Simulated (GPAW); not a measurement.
# Screening of a field by alpha-Ga2Se3 ferroelectric layer monolayer, part 2 of 2

How does alpha-Ga2Se3 ferroelectric layer monolayer screen a perpendicular field?

GPAW 26.7.0; GPAW, PAW setups; layer in a repeated cell with vacuum, relaxation of atoms and in-plane cell (the session's first sound run).

So far. Step 9 (Field on): The dipole is now 0.0357 e Å, against -0.081 in the run without a field.

## Step 10: Field on

File run.py:

```python
import json
import numpy as np
from ase import Atoms
from gpaw import GPAW, PW
from gpaw.external import ConstantElectricField

slab = Atoms(
    ['Se', 'Ga', 'Se', 'Ga', 'Se'],
    positions=[
        [0.00000, 0.00000, 7.00000],
        [0.00000, 2.21846, 8.15283],
        [0.00000, 2.21846, 10.52632],
        [1.92124, 1.10922, 12.11846],
        [-0.00000, 0.00000, 13.37300]],
    cell=[[3.84247, 0.0, 0.0], [-1.92124, 3.32768, 0.0], [0.0, 0.0, 20.373]],
    pbc=[True, True, False])

slab.calc = GPAW(mode=PW(400), xc='PBE', kpts={'size': (9, 9, 1), 'gamma': True},
                 occupations={'name': 'fermi-dirac', 'width': 0.05}, nbands='200%',
                 convergence={'density': 1e-05}, maxiter=200,
                 poissonsolver={'dipolelayer': 'xy'},
                 external=ConstantElectricField(0.3, [0, 0, 1]),
                 symmetry={'tolerance': 1e-3}, txt='slab.txt')
result = {}
energy = slab.get_potential_energy()
fermi = slab.calc.get_fermi_level()
v = slab.calc.get_electrostatic_potential().mean((0, 1)) - fermi
n = slab.calc.get_pseudo_density().mean((0, 1))
L = slab.cell[2, 2]
z = np.arange(len(v)) * L / len(v)
low, high = slab.positions[:, 2].min(), slab.positions[:, 2].max()
below, above = np.interp([low - 4.8, high + 4.8], z, v)
slopes = [np.interp(x, z, np.gradient(v, z)) for x in (low - 4.8, high + 4.8)]
eps = np.array([[slab.calc.get_eigenvalues(k, s) for k in range(len(slab.calc.get_ibz_k_points()))]
                for s in range(slab.calc.get_number_of_spins())]) - fermi
top, bottom = eps[eps < 0].max(), eps[eps > 0].min()
dipole = slab.get_dipole_moment()[2]
print(f'energy {energy:.4f} eV, Fermi level {fermi:.4f} eV, dipole {dipole:.5f} e A')
print(f'potential 4.8 A off the faces, from the Fermi level: lower {below:.4f} eV, upper {above:.4f} eV')
print(f'slope of the potential there: lower {slopes[0]:.5f}, upper {slopes[1]:.5f} eV/A')
print(f'nearest levels on the mesh: {top:.4f} and {bottom:.4f} eV')
print('magnetic moment', round(slab.get_magnetic_moment(), 3))
result.update(energy=energy, fermi=fermi, dipole=dipole, below=below, above=above, slopes=slopes, edges=[top, bottom],
              z=z.tolist(), v=v.tolist(), n=n.tolist(), positions=slab.positions.tolist(),
              forces=slab.get_forces(apply_constraint=False).tolist(), moments=slab.get_magnetic_moments().tolist())
json.dump(result, open('result.json', 'w'))
```

Launch:

```console
$ OMP_NUM_THREADS=1 OPENBLAS_NUM_THREADS=1 python run.py
```

Wall time 72 s (1 thread of Intel Xeon Platinum 8375C at 2.90GHz (Ice Lake), shared host); peak memory 0.3 GiB.

Table of electrostatic potential energy of an electron (without an applied field's), less the Fermi level, planar mean by z:

z (Å), electrostatic potential energy of an electron (without an applied field's), less the Fermi level, planar mean (eV) and a bar from the least value:
```
      0.0        5.0 #############################
      0.5        5.7 ##############################
      1.0        5.7 ##############################
      1.5        5.7 ##############################
      2.0        5.7 ##############################
      2.5        5.7 ##############################
      3.0        5.7 ##############################
      3.5        5.7 ##############################
      4.0        5.7 ##############################
      4.5        5.6 ##############################
      5.0        5.5 ##############################
      5.5        5.1 #############################
      6.0        3.4 ###########################
      6.5       -3.4 #################
      7.0      -15.0 
      7.5       -8.3 ##########
      8.0       -9.0 #########
      8.5       -5.4 ##############
      9.0        0.9 #######################
      9.5        2.2 #########################
     10.0       -2.9 ##################
     10.5      -13.6 ##
     11.0       -5.4 ##############
     11.5       -3.2 #################
     12.0       -8.7 #########
     12.5       -7.1 ###########
     13.0       -9.7 ########
     13.5      -13.7 ##
     14.0       -1.7 ###################
     14.5        2.9 ##########################
     15.0        4.0 ############################
     15.5        4.3 ############################
     16.0        4.3 ############################
     16.5        4.3 ############################
     17.0        4.3 ############################
     17.5        4.3 ############################
     18.0        4.3 ############################
     18.5        4.3 ############################
     19.0        4.3 ############################
     19.5        4.3 ############################
     20.0        4.4 ############################
```

The dipole is now 0.0941 e Å, against -0.081 in the run without a field.

## Step 11: The series

The members are put on one axis.

This step: induced dipole against applied field (GPAW 26.7.0).

The dipole along the normal by field:

```csv
field (V/Å),dipole along the normal (e·Å)
-0.200,-0.197
-0.100,-0.139
-0.050,-0.110
0.000,-0.0808
0.050,-0.0517
0.100,-0.0225
0.200,0.0357
0.300,0.0941
```

## Step 12: A changed run

One more run, with changed settings.

This step: GPAW, PAW setups; slab in vacuum (GPAW 26.7.0).

Changes to run.py since step 10:

```diff
@@ -4,3 +4,2 @@
 from gpaw import GPAW, PW
-from gpaw.external import ConstantElectricField
 
@@ -18,6 +17,5 @@
 slab.calc = GPAW(mode=PW(400), xc='PBE', kpts={'size': (9, 9, 1), 'gamma': True},
-                 occupations={'name': 'fermi-dirac', 'width': 0.05}, nbands='200%',
-                 convergence={'density': 1e-05}, maxiter=200,
+                 occupations={'name': 'fermi-dirac', 'width': 1.0}, nbands='200%',
+                 convergence={'density': 1e-05}, maxiter=100,
                  poissonsolver={'dipolelayer': 'xy'},
-                 external=ConstantElectricField(0.3, [0, 0, 1]),
                  symmetry={'tolerance': 1e-3}, txt='slab.txt')
```

Run time: 29 s. Hardware: 1 thread; peak memory 0.21 GiB.

The run finished. A setting was moved off its sound value on purpose, so it serves as a test and not as the result.

The fault put into the input: a smearing of electronvolts (width = 1.0).

The two runs compared:

```csv
quantity,this run,sound run,difference
dipole along the normal (e·Å),-0.016813,-0.080845,0.0640
```

The two runs differ clearly in the dipole along the normal: -0.0168 e·Å against -0.0808 e·Å.

## Step 13: Results

| Quantity | Value |
| --- | --- |
| work function, upper and lower face (Fermi level placed in the gap by the smearing) | 5.571 and 4.427 eV |
| ionisation energy from the upper face (highest filled level on the mesh) | 6.10 eV |
| electron affinity from the upper face (lowest empty Kohn-Sham level on the mesh) | 5.16 eV |
| dipole along the normal | -0.0808 e Å |
| induced dipole per field | 0.582 e Å per V/Å |
| out-of-plane polarisability per area, α/(ε0 A) | 8.24 Å |

In words: The field induces 0.582 e Å per V/Å, a polarisable thickness α/(ε0 A) of 8.24 Å beside 6.37 Å between the outermost nuclei. A perfect conductor would give the distance between its two image planes; a dielectric of thickness t gives t(1 - 1/ε). The two faces differ by 1.1 eV, the step that the slab's dipole makes (e p/(ε0 A) gives 1.1 eV), so the dipole layer is needed. The levels nearest the Fermi level on the mesh lie 0.941 eV apart, so the slab is gapped there: the smearing puts the Fermi level inside the gap, and from either face the ionisation energy is the work function plus 0.53 eV. Both are Kohn-Sham levels on the mesh, and semilocal gaps are too small, so the affinity tends to come out too large and the ionisation energy too small. The induced dipole is linear in the field over this range. The relaxation of atoms and cell ran in a fully periodic cell without the dipole layer, so the atoms of this polar layer felt a small spurious field. The layer's cell and atoms come from the relaxation; spin-orbit coupling and temperature are left out.

[Logs are printed without paths, hosts, clocks, repeated set-up lines and the standing remarks that a program may print on its own settings, such as how far it seeks lower states.]

[Hosts, paths, dates, database ids (printed as entryN), source tags and the programs' standing remarks are cut or masked in the printed files.]
